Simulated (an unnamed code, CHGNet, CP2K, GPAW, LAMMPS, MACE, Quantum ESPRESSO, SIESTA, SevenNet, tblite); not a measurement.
# GPAW runs on glassy 54P2O5-23K2O-23MgO (mol %) (64 atoms), part 2 of 2

Wanted: GPAW inputs and outputs for glassy 54P2O5-23K2O-23MgO (mol %) (64 atoms), checked against a plane-wave reference.

Program: GPAW 26.7.0; the method stands at each step. Banners, paths, timers and routine set-up lines are dropped from the logs unmarked, and long logs keep their key lines alone; longer cuts are marked.

So far. Step 3 (PBE, LCAO dzp, h 0.18 Å, other mixer settings): Against the first run (39 %), the force difference from the reference is 39 %: another solver or mixer reaches the same state. Step 4 (PBE, LCAO dzp, h 0.25 Å): Against the first run (39 %), the force difference from the reference is 43 %: the grid matters here.

## Step 5: PBE, LCAO sz(dzp), h 0.18 Å

Method: Kohn-Sham DFT, PBE, PAW, atomic orbitals (sz(dzp)).

run.py reads:

```python
import numpy as np
from ase.io import read
from gpaw import GPAW, FermiDirac

atoms = read("structure.xyz")
atoms.calc = GPAW(
    mode="lcao",
    basis="sz(dzp)",
    h=0.18,
    xc="PBE",
    kpts={"size": (1, 1, 1), "gamma": True},
    occupations=FermiDirac(0.05),
    maxiter=200,
    symmetry={"point_group": False},
    txt="gpaw.txt",
)
energy = atoms.get_potential_energy(force_consistent=True)
forces = atoms.get_forces()
print(f"energy {energy:.6f} eV")
print("forces (eV/A)")
for i, (a, f) in enumerate(zip(atoms, forces)):
    print(f"{i:4d} {a.symbol:2s} {f[0]:10.5f} {f[1]:10.5f} {f[2]:10.5f}")
print(f"Fermi level {atoms.calc.get_fermi_level():.4f} eV")
for k in range(len(atoms.calc.get_ibz_k_points())):
    for s in range(atoms.calc.get_number_of_spins()):
        e = atoms.calc.get_eigenvalues(kpt=k, spin=s)
        n = np.searchsorted(e, atoms.calc.get_fermi_level())
        print(f"k {k} spin {s} levels about the Fermi level:", np.round(e[max(n - 6, 0):n], 4).tolist(), "|", np.round(e[n:n + 6], 4).tolist())
```

structure.xyz reads:

```xyz
64
Lattice="9.76442 0.00000 0.00000 0.00000 9.76442 0.00000 0.00000 0.00000 9.76442" Properties=species:S:1:pos:R:3 pbc="T T T"
[... 64 atom lines left out: the same atoms as in the first run ...]
```

Run with:

```sh
OMP_NUM_THREADS=1 python run.py > output.txt
```

What it wrote:

```text
energy -228.379269 eV
forces (eV/A)
   0 P    -0.11510   -0.61331   -0.82506
   1 P     0.04775    1.15924   -1.57266
   2 P     0.81754   -1.51491    0.02222
   3 P    -0.30040    1.21013   -0.91666
   4 P    -2.75736    0.46358    1.32490
   5 P    -1.20013   -2.41746   -1.75666
[...]
61 O     8.11606   -4.23995    4.57978
  62 O     0.18175    8.19480   -4.32092
  63 O     3.95808   -1.58545    8.48792
Fermi level 4.8249 eV
k 0 spin 0 levels about the Fermi level: [3.3125, 3.3382, 3.413, 3.4392, 3.5699, 3.6789] | [5.9578, 7.0586, 7.7171, 7.8926, 8.0505, 8.6274]
```

gpaw.txt:

```text
Input parameters:
  mode=LCAO(),
  basis={'default': 'sz(dzp)'},
  h=0.18,
  kpts=MonkhorstPack(size=(1, 1, 1), gamma=True),
  maxiter=200,
  occupations=Occupations(name='fermi-dirac', width=0.05, fixmagmom=False),
[... lines left out ...]
  Fermi-Dirac:
[... lines left out ...]
convergence criteria:
- Maximum [total energy] change in last 3 cyles: 0.0005 eV / valence electron
[... lines left out ...]
Converged in 10 steps
[... lines left out ...]
  Free energy:    -228.379269
[... lines left out ...]
Fermi level: 4.825
[... lines left out ...]
|        ... |               |           |
|        243 |        13.342 |     0.000 |
Gap: 2.279 eV
Transition (v -> c):
  (s=0, k=0, n=199, [0.00, 0.00, 0.00]) -> (s=0, k=0, n=200, [0.00, 0.00, 0.00])
No difference between direct/indirect transitions
```

Hardware: 1 thread of AMD EPYC 7R13 (Zen 3), shared host.

Numbers from this run, and their distance from the reference:

```
r.m.s. force component                           : 3.622 eV/Å
r.m.s. difference of force components            : 3161 meV/Å
longest difference of force vectors              : 9277 meV/Å
force difference over r.m.s. force               : 247.8 %
slope of forces against the reference's          : 1.46
correlation of force components                  : 0.5145
gap (highest filled to lowest empty level) : 2.279 eV
gap difference                                   : -1.262 eV
```

This is a coarse setting, run to see what it loses.

Against the first run (39 %), the force difference from the reference is 248 %, with 292 basis functions against 886: the smaller basis costs accuracy.

## Step 6: All runs compared

Differences are against the plane-wave reference, forces as r.m.s. over components; share is that over the reference's r.m.s. force, slope the least-squares factor from reference forces to these. Total energies of different programs have different zeros and aren't compared.

| run | Δ force, r.m.s. (meV/Å) | share (%) | slope | Δ gap (eV) | cores |
| --- | --- | --- | --- | --- | --- |
| reference | - | - | - | - | 2 |
| GPAW PBE, LCAO dzp, h 0.18 Å | 502 | 39.4 | 1.192 | -0.333 | 1 |
| GPAW PBE, LCAO dzp, h 0.18 Å, other mixer settings | 503 | 39.4 | 1.193 | -0.334 | 1 |
| GPAW PBE, LCAO dzp, h 0.25 Å (coarse) | 554 | 43.4 | 1.195 | -0.345 | 1 |
| GPAW PBE, LCAO sz(dzp), h 0.18 Å (coarse) | 3161 | 248 | 1.460 | -1.26 | 1 |

Rows marked coarse were listed beforehand as settings not expected to be converged; some can still land near the reference.

Within one program, basis, potentials and functional, energies share a zero. Each run against its twin at the usual cutoff or grid and solver:

| run | twin | Δ energy (meV/atom) | Δ force, r.m.s. (meV/Å) |
| --- | --- | --- | --- |
| GPAW PBE, LCAO dzp, h 0.18 Å, other mixer settings | LCAO dzp, h 0.18 Å | 0 | 3.02 |
| GPAW PBE, LCAO dzp, h 0.25 Å | LCAO dzp, h 0.18 Å | 336 | 231 |

## Step 7: Outcome

| Quantity | Value |
| --- | --- |
| nearest in forces | a tie at 39 % of 2 runs: GPAW PBE, LCAO dzp, h 0.18 Å; GPAW PBE, LCAO dzp, h 0.18 Å, other mixer settings |

The PBE runs in local orbitals, coarse settings apart, differ by 39 % in each run; basis, grid and potentials can all enter. Runs with settings chosen to be coarse differ by 43 % (GPAW PBE, LCAO dzp, h 0.25 Å) to 248 % (GPAW PBE, LCAO sz(dzp), h 0.18 Å), their programs' other errors included. GPAW PBE, LCAO dzp, h 0.18 Å, other mixer settings stiffens the forces by a factor of 1.19 while following their directions (correlation 0.961); the difference isn't even, but is largest on one element. At the same functional, gaps differ from the reference's 3.54 eV by between -1.26 and -0.33 eV. The potentials hold different valence shells: 376 electrons in the reference, 400 in GPAW; this bears on differences. The quench rate of 6 K/ps is many orders above laboratory rates, so the cell is likely richer in defects and strain than a real sample. The network of bonds at the start is that of the classical potential that made the cell, and needn't be the one that DFT or experiment would give. The reference's pressure of 4.2 GPa belongs to a cell and atoms that aren't relaxed at this level. The electronic-structure runs sample only Γ, in a cell whose shortest periodic width is 10 Å.

[Also dropped from logs without a mark: logging warnings of Python, and SIESTA's first energy breakdown and zero terms.]

[Logs are printed without paths, hosts, clocks, repeated set-up lines and the standing remarks that a program may print on its own settings, such as how far it seeks lower states.]

[Hosts, paths, dates, database ids (printed as entryN), source tags and the programs' standing remarks are cut or masked in the printed files.]

[This study's Quantum ESPRESSO runs used version 7.5.]
